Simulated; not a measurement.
**1 ML Ni on Rh(001), 1 substrate layers: which magnetic order is lowest**

A self-consistent run ends on one state, which hangs on the start. Several orders of 1 ML Ni on Rh(001), 1 substrate layers are therefore started and their energies compared.

Method: PBE; plane-wave spin-polarised DFT, collinear, PAW, self-consistent single point; PAW set soft_1.

### 1. Set-up

The cell holds 2 atoms: 1 Rh and 1 Ni. Cell: a = 2.684 Å, b = 2.684 Å, c = 15.751 Å, α = 90.0°, β = 90.0°, γ = 90.0°. pseudomorphic film on a typed substrate lattice, hard-sphere layer spacings, unrelaxed, 14 A of vacuum. Vacuum lies along c.

### 2. Order 1, typed as ferro +

The density is converged from the given moments; the state reached depends on that start.

All moments start parallel, the simplest order.

Input file input.yaml:

```yaml
crystal:
  lattice:
    - [2.683965, 0.0, 0.0]
    - [0.0, 2.683965, 0.0]
    - [0.0, 0.0, 15.750657]
  atoms:
    - { symbol: Rh, position: [0.0, 0.0, 0.444426] }
    - { symbol: Ni, position: [0.5, 0.5, 0.555574], spin: 1.0 }
magnetization:
  spin_polarized: true
kpoints:
  mp_grid: { grid: [14, 14, 1] }
hamiltonian:
  xc: pbe
  pseudopotentials: { kind: paw, paw: { folder: soft_1 } }
scf:
  occupations: { method: fermi_dirac, width: 0.05 }
  lower_state_search: "off"
checkpoint:
  write: ground.run
  compress: false
  write_wavefunctions: false
  write_every: 100000
```

Launch:

```bash
dft run input.yaml --threads 4 --pin off --max-ram 8192MiB --backend cpu --events-out ev --progress --plain --runs-dir out
```

Numbers of over 12 decimals in the logs are rounded to 6 here.

The program printed:

```text
Engine: dft, aarch64-unknown-linux-gnu
Pseudopotentials: kind: paw
Pseudopotential: Rh, paw, valence charge 17, recommended cutoff 420 eV (normal), soft_1/Rh.paw
Pseudopotential: Ni, paw, valence charge 18, recommended cutoff 420 eV (normal), soft_1/Ni.paw
Functional definition: PBE
  parameter kappa = 0.804
  parameter beta = 0.066725
  exchange = pbe_x(kappa = kappa, mu = beta*pi^2/3)
  correlation = pbe_c(beta = beta)
Crystal: 2 atoms, lattice volume = 113.463 Å³
Basis set: ecut = 420 eV, 2217 PW (Γ)
Bands: 22, of which v1, the nominal top of the filled ones, is band 18 counted from 1 (17 counted from 0)
Symmetry: 8 space group operations
Space group: P4mm (ITA 99), of the structure as read, at distance tolerance 4.8e-5 Å
Magnetic group: BNS 99.163 (UNI 823), of the structure as read, at distance tolerance 4.8e-5 Å
k-points: 36 of 196
Non-local potential: Rh, projectors of the file, l = 0: 3, l = 1: 2, l = 2: 2, l = 3: 1
Non-local potential: Ni, projectors of the file, l = 0: 3, l = 1: 2, l = 2: 3, l = 3: 1
PAW form: soft (Blöchl's): semilocal exchange-correlation on the pseudo side does not see the compensation charge
PAW one-centre angular grid: Rh, 590 points (default); XC on 64 Gauss nodes
PAW one-centre angular grid: Ni, 590 points (default); XC on 64 Gauss nodes
Initial density: superposition of atomic densities (neutral atoms: chi_scale 0, normalization atom)
Starting moments: Σ|m| = 1 μB on 1 of 2 sites
Initial wavefunctions: pseudopotential atomic-orbital guess
Functional: x = pbe(κ = 0.804, μ = 0.219515), c = pbe(β = 0.066725)
SCF iter   1: F=—  HF=-12243.741532 eV  |F-HF|=—  |Δ(HF+E_count)|=         —  Δρ=1.14e-1 (↑4.54e-2 ↓1.14e-1)  dr2=4.16e1  dr2_m=1.55e0  M=0.181 μB ∫|m|=0.212 μB  β_m=0.30  ethr=3.10e-3  ⟨swp⟩=7.7  Hψ=8339  notcnv=0
preconditioner: auto → LDOS  [metal: Δε(μ)=0.033 eV  Ē_g=6.677 eV  σ=0.050 eV  W_gap=0.16  n_scr=10 (ndim 8)  ℏωp=15.2 eV  f_vac=0.651  D(μ)=4.22/eV (n_scr^D=32)]
spin=Collinear: LDOS preconditioning applied to the charge; magnetization (m = ρ↑ − ρ↓) channel mixes plain (no charge-response kernel on spin).
SCF iter   2: F=—  HF=-12241.614913 eV  |F-HF|=—  |Δ(HF+E_count)|=    2.13e0  Δρ=7.31e-2 (↑3.05e-2 ↓7.31e-2)  dr2=2.38e1  dr2_m=6.22e-1  M=0.276 μB ∫|m|=0.302 μB  β_m=0.30  ethr=3.10e-3  ⟨swp⟩=2.6  Hψ=3199  notcnv=0  defer=6
SCF iter   3: F=—  HF=-12240.584234 eV  |F-HF|=—  |Δ(HF+E_count)|=    1.03e0  Δρ=3.67e-2 (↑2.15e-2 ↓3.67e-2)  dr2=2.93e0  dr2_m=8.09e-2  M=0.791 μB ∫|m|=0.821 μB  β_m=1.00  ethr=3.10e-3  ⟨swp⟩=2.9  Hψ=3155  notcnv=0  defer=6
SCF iter   4: F=—  HF=-12240.861455 eV  |F-HF|=—  |Δ(HF+E_count)|=   2.77e-1  Δρ=6.14e-2 (↑2.05e-2 ↓6.14e-2)  dr2=1.07e1  dr2_m=4.86e-1  M=0.442 μB ∫|m|=0.493 μB  β_m=0.30  ethr=3.10e-3  ⟨swp⟩=2.6  Hψ=3108  notcnv=0  defer=2
SCF iter   5: F=—  HF=-12240.575592 eV  |F-HF|=—  |Δ(HF+E_count)|=   2.86e-1  Δρ=3.54e-2 (↑1.32e-2 ↓3.54e-2)  dr2=3.92e0  dr2_m=1.37e-1  M=0.548 μB ∫|m|=0.589 μB  β_m=0.30  ethr=3.10e-3  ⟨swp⟩=1.9  Hψ=1974  notcnv=0  defer=3
SCF iter   6: F=—  HF=-12240.483634 eV  |F-HF|=—  |Δ(HF+E_count)|=   9.20e-2  Δρ=4.85e-3 (↑2.67e-3 ↓4.85e-3)  dr2=2.73e-2  dr2_m=8.50e-3  M=0.728 μB ∫|m|=0.763 μB  β_m=1.00  ethr=3.10e-3  ⟨swp⟩=2.0  Hψ=2080  notcnv=0  defer=4
SCF iter   7: F=—  HF=-12240.506601 eV  |F-HF|=—  |Δ(HF+E_count)|=   2.30e-2  Δρ=2.66e-3 (↑2.66e-3 ↓2.54e-3)  dr2=1.58e-2  dr2_m=5.14e-3  M=0.827 μB ∫|m|=0.865 μB  β_m=1.00  ethr=7.80e-5  ⟨swp⟩=2.5  Hψ=2741  notcnv=0  defer=3
SCF iter   8: F=—  HF=-12240.518204 eV  |F-HF|=—  |Δ(HF+E_count)|=   1.16e-2  Δρ=6.07e-3 (↑2.69e-3 ↓6.07e-3)  dr2=4.59e-2  dr2_m=1.58e-2  M=0.958 μB ∫|m|=0.997 μB  β_m=1.00  ethr=4.50e-5  ⟨swp⟩=3.1  Hψ=2199  notcnv=0  defer=3
SCF iter   9: F=—  HF=-12240.517918 eV  |F-HF|=—  |Δ(HF+E_count)|=   2.86e-4  Δρ=2.04e-3 (↑1.92e-3 ↓2.04e-3)  dr2=5.58e-4  dr2_m=3.89e-3  M=1.043 μB ∫|m|=1.086 μB  β_m=1.00  ethr=4.50e-5  ⟨swp⟩=1.9  Hψ=1789  notcnv=0  defer=3
SCF iter  10: F=—  HF=-12240.522826 eV  |F-HF|=—  |Δ(HF+E_count)|=   4.91e-3  Δρ=2.67e-3 (↑2.67e-3 ↓2.33e-3)  dr2=5.08e-4  dr2_m=6.20e-3  M=1.141 μB ∫|m|=1.188 μB  β_m=1.00  ethr=1.59e-6  ⟨swp⟩=2.9  Hψ=2667  notcnv=0  defer=3
[...]
spin-set hold released at iteration 15 (site moments' squared step at or under half its running peak, from the soft ceiling on): the magnetisation degrees of freedom join the quasi-Newton model from the next iteration; the mixer history was flushed
[...]
SCF iter  19: F=—  HF=-12240.564519 eV  |F-HF|=—  |Δ(HF+E_count)|=   2.36e-3  Δρ=1.48e-3 (↑7.29e-4 ↓1.48e-3)  dr2=1.92e-3  dr2_m=1.08e-3  M=1.823 μB ∫|m|=1.937 μB  β_m=0.94  ethr=5.08e-7  ⟨swp⟩=3.5  Hψ=3713  notcnv=0  defer=3
SCF iter  20: F=—  HF=-12240.564727 eV  |F-HF|=—  |Δ(HF+E_count)|=   2.07e-4  Δρ=8.27e-4 (↑2.94e-4 ↓8.27e-4)  dr2=7.59e-4  dr2_m=2.54e-4  M=1.830 μB ∫|m|=1.943 μB  β_m=0.97  ethr=5.08e-7  ⟨swp⟩=2.1  Hψ=3141  notcnv=0  defer=3
SCF iter  21: F=—  HF=-12240.564764 eV  |F-HF|=—  |Δ(HF+E_count)|=   3.77e-5  Δρ=3.63e-4 (↑2.73e-4 ↓3.63e-4)  dr2=3.05e-4  dr2_m=5.63e-5  M=1.841 μB ∫|m|=1.954 μB  β_m=0.98  ethr=5.08e-7  ⟨swp⟩=2.5  Hψ=2707  notcnv=0  defer=3
SCF iter  22: F=—  HF=-12240.564864 eV  |F-HF|=—  |Δ(HF+E_count)|=   9.98e-5  Δρ=3.81e-4 (↑3.81e-4 ↓3.00e-4)  dr2=2.62e-4  dr2_m=6.04e-5  M=1.865 μB ∫|m|=1.982 μB  β_m=0.74  ethr=5.08e-7  ⟨swp⟩=2.2  Hψ=2660  notcnv=0  defer=3
SCF iter  23: F=—  HF=-12240.564802 eV  |F-HF|=—  |Δ(HF+E_count)|=   6.19e-5  Δρ=2.07e-4 (↑2.07e-4 ↓1.37e-4)  dr2=7.45e-6  dr2_m=2.95e-5  M=1.865 μB ∫|m|=1.981 μB  β_m=0.67  ethr=5.08e-7  ⟨swp⟩=2.5  Hψ=2596  notcnv=0  defer=3
SCF iter  24: F=—  HF=-12240.564820 eV  |F-HF|=—  |Δ(HF+E_count)|=   1.79e-5  Δρ=5.93e-5 (↑3.34e-5 ↓5.93e-5)  dr2=1.11e-6  dr2_m=2.09e-6  M=1.861 μB ∫|m|=1.976 μB  β_m=0.83  ethr=2.13e-8  ⟨swp⟩=2.8  Hψ=3005  notcnv=0  defer=3
SCF iter  25: F=—  HF=-12240.564821 eV  |F-HF|=—  |Δ(HF+E_count)|=   1.32e-6  Δρ=6.27e-5 (↑2.50e-5 ↓6.27e-5)  dr2=6.10e-6  dr2_m=5.97e-7  M=1.861 μB ∫|m|=1.976 μB  β_m=0.85  ethr=3.16e-9  ⟨swp⟩=2.0  Hψ=2846  notcnv=0  defer=3
SCF iter  26: F=—  HF=-12240.564821 eV  |F-HF|=—  |Δ(HF+E_count)|=   3.22e-8  Δρ=1.79e-5 (↑1.44e-5 ↓1.79e-5)  dr2=4.98e-7  dr2_m=1.27e-7  M=1.861 μB ∫|m|=1.976 μB  β_m=0.92  ethr=3.16e-9  ⟨swp⟩=2.1  Hψ=2174  notcnv=0  defer=3
SCF iter  27: F=—  HF=-12240.564822 eV  |F-HF|=—  |Δ(HF+E_count)|=   1.83e-7  Δρ=9.17e-6 (↑4.08e-6 ↓9.17e-6)  dr2=1.54e-7  dr2_m=8.87e-9  M=1.861 μB ∫|m|=1.977 μB  β_m=0.78  ethr=1.42e-9  ⟨swp⟩=2.4  Hψ=2715  notcnv=0  defer=3
SCF iter  28: F=-12240.564822 eV  HF=-12240.564822 eV  |F-HF|=4.20e-9  |Δ(HF+E_count)|=   6.74e-9  Δρ=1.55e-6 (↑1.24e-6 ↓1.55e-6)  dr2=5.86e-9  dr2_m=4.60e-10  M=1.861 μB ∫|m|=1.977 μB  ethr=2.86e-10  ⟨swp⟩=2.2  Hψ=3151  notcnv=0
SCF 1 converged in 28 iterations: F = -12240.564822 eV  dr2 = 5.86e-9
  greatest PAW one-centre occupation: 1.001 electrons in one spin orbital (limit 2), on the Ni atom at site 1 (counted from 0), in its partial waves of l = 1
SCF converged after 28 iterations
Magnetization: 1.8611 μB (18.4306 up, 16.5694 down)
Absolute magnetization: 1.9774 μB (∫|ρ↑−ρ↓|, with the PAW one-centre terms)
Spin contamination: 0.0198 ħ² per cell (⟨S²⟩ above its minimum at these occupations)
Per-site moments (μB) at R_I (Å): [(0.924555, 1.065067), (0.909287, 1.065067)]
Free energy (F): -12240.564822 eV
Harris-Foulkes:  -12240.564822 eV  (|F-HF|=4.20e-9)
Internal energy: -12240.533317 eV  (E = F + TS)
E sigma→0 (E₀):  -12240.549069 eV
Entropy (-TS):   -0.031505 eV (-15.752 meV/atom)
Fermi energy:    0.714931 eV
--- Per-component energies (eV) ---
  E_band       = -1029.607043
  E_kinetic    = 870.400538
  E_local      = -30059.026047  (includes V_loc(G=0)·N_el)
  E_nonlocal   = 186.317651
  E_hartree    = 14629.521091
  E_xc         = -309.750349
  E_vxc        = -392.054765  (∫ρ·V_xc dr)
  E_paw        = -5263.881312  (= ΣΔE_a)
  E_vpaw       = -894.295026  (= ΣTr[D̂ρ^β])
  E_aug_tail   = 0.000832  (compensation charges beyond the density's cutoff)
  E_ewald      = 7705.884279
  E_smearing   = -0.031505  (= −TS)
  E_closure    = -0.000000  (closes the sum)
  Σ components = -12240.564822   (vs F -12240.564822, Δ=0.00e0)
```

Wall time 14 s (4 threads of Arm Neoverse V1, shared host); peak memory 0.49 GiB; 54 s of CPU time.

Site moment by atom:

| atom | site moment (μB) |
| --- | --- |
| Rh1 | 0.925 |
| Ni2 | 0.909 |

The run ends ferromagnetic, with moments up to 0.925 μB.

### 3. Start 2: antiferro q=(1/2,1/2,0) +−

Wavevectors q are in fractions of the reciprocal vectors of the first cell as typed.

Now an order with opposed moments, at the same cutoff and smearing.

This order needs a doubled cell of 4 atoms.

input.yaml, the sections that differ from step 2:

```yaml
crystal:
  lattice:
    - [5.36793, 0.0, 0.0]
    - [2.683965, 2.683965, 0.0]
    - [0.0, 0.0, 15.750657]
  atoms:
    - { symbol: Rh, position: [0.0, 0.0, 0.444426] }
    - { symbol: Rh, position: [0.5, 0.0, 0.444426] }
    - { symbol: Ni, position: [0.0, 0.5, 0.555574], spin: 1.0 }
    - { symbol: Ni, position: [0.5, 0.5, 0.555574], spin: -1.0 }
kpoints:
  mp_grid: { grid: [7, 14, 1] }
# magnetization, hamiltonian, scf, checkpoint: as in step 2
```

The program printed:

```text
[...]
Crystal: 4 atoms, lattice volume = 226.925 Å³
Basis set: ecut = 420 eV, 4405 PW (Γ)
Bands: 44, of which v1, the nominal top of the filled ones, is band 35 counted from 1 (34 counted from 0)
[... 1 set-up line left out ...]
[...]
k-points: 20 of 98
[...]
Starting moments: Σ|m| = 2 μB on 2 of 4 sites
Starting magnetic order: antiferromagnet; a translation exchanges its spin sublattices: spin-degenerate at every k-point
[...]
SCF iter   1: F=—  HF=-24487.501857 eV  |F-HF|=—  |Δ(HF+E_count)|=         —  Δρ=8.62e-2 (↑8.62e-2 ↓8.62e-2)  dr2=8.22e1  dr2_m=3.09e0  M=0.000 μB ∫|m|=0.267 μB  β_m=0.30  ethr=3.10e-3  ⟨swp⟩=9.1  Hψ=4185  notcnv=0  defer=6
[...]
SCF iter  11: F=—  HF=-24481.007881 eV  |F-HF|=—  |Δ(HF+E_count)|=   2.32e-3  Δρ=5.94e-4 (↑5.94e-4 ↓5.94e-4)  dr2=4.42e-3  dr2_m=1.52e-4  M=0.000 μB ∫|m|=0.816 μB  β_m=0.30  ethr=4.48e-6  ⟨swp⟩=2.2  Hψ=938  notcnv=0  defer=33
[...]
spin-set hold released at iteration 11 (site moments contracting): the magnetisation degrees of freedom join the quasi-Newton model from the next iteration; the mixer history was flushed
SCF iter  12: F=—  HF=-24481.008106 eV  |F-HF|=—  |Δ(HF+E_count)|=   2.25e-4  Δρ=4.26e-4 (↑4.26e-4 ↓4.26e-4)  dr2=2.61e-3  dr2_m=6.74e-5  M=0.000 μB ∫|m|=0.818 μB  β_m=0.65  ethr=4.48e-6  ⟨swp⟩=1.5  Hψ=867  notcnv=0  defer=33
[...]
SCF iter  27: F=-24481.008818 eV  HF=-24481.008818 eV  |F-HF|=5.17e-10  |Δ(HF+E_count)|=   2.45e-9  Δρ=2.54e-7 (↑2.54e-7 ↓2.54e-7)  dr2=6.76e-10  dr2_m=5.24e-11  M=0.000 μB ∫|m|=1.040 μB  ethr=2.22e-11  ⟨swp⟩=1.0  Hψ=2213  notcnv=0
SCF 1 converged in 27 iterations: F = -24481.008818 eV  dr2 = 6.76e-10
[...]
SCF converged after 27 iterations
an eigenvalue changed by more than its tolerance at an iteration that met the thresholds in force, so the SCF went on 1 time: the last check found none over its tolerance
Magnetization: 0.0000 μB (35.0000 up, 35.0000 down)
Absolute magnetization: 1.0609 μB (∫|ρ↑−ρ↓|, with the PAW one-centre terms)
[...]
Per-site moments (μB) at R_I (Å): [(2.1895404639829638e-17, 1.065067), (-2.27605693861111e-17, 1.065067), (0.413476, 1.065067), (-0.413476, 1.065067)]
Free energy (F): -24481.008818 eV
[...]
Internal energy: -24480.917967 eV  (E = F + TS)
E sigma→0 (E₀):  -24480.963392 eV
Entropy (-TS):   -0.090851 eV (-22.713 meV/atom)
Fermi energy:    0.577591 eV
[...]
```

It took 18 s on 4 threads; peak memory 0.64 GiB.

Site moment by atom:

```csv
atom,site moment (μB)
Rh1,0.000
Rh2,0.000
Ni3,0.413
Ni4,-0.413
```

The run ends antiferromagnetic, with moments up to 0.413 μB, 30.2 meV an atom above the first run in free energy.

### 4. Run 3 (antiferro q=(0,1/2,0) +−)

A self-consistent run from these starting moments shows which magnetic state they lead to.

The cell is doubled to 4 atoms to hold this order.

This run holds the same structure in another cell (a 5.368 → 2.684 Å, b 3.796 → 5.368 Å, γ 45.0 → 90.0°).

input.yaml, the sections that differ from step 3:

```yaml
crystal:
  lattice:
    - [2.683965, 0.0, 0.0]
    - [0.0, 5.36793, 0.0]
    - [0.0, 0.0, 15.750657]
  atoms:
    - { symbol: Rh, position: [0.0, 0.0, 0.444426] }
    - { symbol: Rh, position: [0.0, 0.5, 0.444426] }
    - { symbol: Ni, position: [0.5, 0.25, 0.555574], spin: 1.0 }
    - { symbol: Ni, position: [0.5, 0.75, 0.555574], spin: -1.0 }
kpoints:
  mp_grid: { grid: [14, 7, 1] }
# magnetization, hamiltonian, scf, checkpoint: as in step 3
```

The program printed:

```text
[...]
Crystal: 4 atoms, lattice volume = 226.925 Å³
Basis set: ecut = 420 eV, 4425 PW (Γ)
Bands: 44, of which v1, the nominal top of the filled ones, is band 35 counted from 1 (34 counted from 0)
Symmetry: 4 space group operations
[...]
k-points: 32 of 98
[...]
Starting moments: Σ|m| = 2 μB on 2 of 4 sites
[...]
Absolute magnetization: 0.9662 μB (∫|ρ↑−ρ↓|, with the PAW one-centre terms)
[...]
Per-site moments (μB) at R_I (Å): [(-4.104933420631153e-18, 1.065067), (-2.5453909165253162e-17, 1.065067), (0.371505, 1.065067), (-0.371505, 1.065067)]
Free energy (F): -24481.008576 eV
[...]
Internal energy: -24480.917908 eV  (E = F + TS)
E sigma→0 (E₀):  -24480.963242 eV
Entropy (-TS):   -0.090668 eV (-22.667 meV/atom)
Fermi energy:    0.576748 eV
[...]
[key lines of the parts left out:]
SCF converged after 25 iterations
Magnetization: 0.0000 μB (35.0000 up, 35.0000 down)
```

Run time: 20 s. Hardware: 4 threads; peak memory 0.72 GiB.

Site moment by atom:

```
atom  site moment (μB)
 Rh1             0.000
 Rh2             0.000
 Ni3             0.372
 Ni4            -0.372
```

The run ends antiferromagnetic, with moments up to 0.372 μB, 30.3 meV an atom above the first run in free energy.

### 5. The states side by side

Lowest of the starts tried; no proof of the ground state. Ranking, by row:

```
               typed order        final state  order kept  energy over the lowest (meV an atom)  energy (meV a magnetic atom)  largest moment (μB)  net moment (μB a cell)  atoms
                   ferro +      ferromagnetic         yes                                     0                             0                0.925                   1.861      2
antiferro q=(1/2,1/2,0) +-  antiferromagnetic         yes                                 30.21                         60.41                0.413                       0      4
  antiferro q=(0,1/2,0) +-  antiferromagnetic         yes                                 30.27                         60.53                0.372                       0      4
```

### 6. What came out

- lowest state found: ferromagnetic (typed ferro +)
- largest site moment in that state: 0.925 μB
- net moment a cell in that state: 1.86 μB
- next state: antiferromagnetic, 60.4 meV a magnetic atom higher

In words: Of the runs that finished, the ferromagnetic state from the start «ferro +» lies lowest, with moments up to 0.925 μB, 60 meV a magnetic atom below the next, an antiferromagnetic state. The moment on Ni2 and its copies runs from 0.37 to 0.909 μB over the orders, so it hangs on the order, and a model of rigid spins is rough.

Caveats: Only free energies at a smearing of 0.05 eV are compared; with states at the Fermi level the differences shift at zero width. Only the starts of this study were tried; further patterns, canted and longer-period orders are not in the ranking. The self-consistent state leaves out spin–orbit coupling, though moments sit on 4d or 5d atoms. The program's own search for lower states was off in the run that this rests on.

[Logs and program files are shortened in this print: banners, set-up blocks, solver, clock and traceback lines can be left out without a mark of their own.]

[Logs are printed without paths, hosts, clocks, repeated set-up lines and the standing remarks that a program may print on its own settings, such as how far it seeks lower states.]

[Hosts, paths, dates, database ids (printed as entryN), source tags and the programs' standing remarks are cut or masked in the printed files.]

[Where a cell is said to come from a database of computed structures, the database is the Materials Project.]
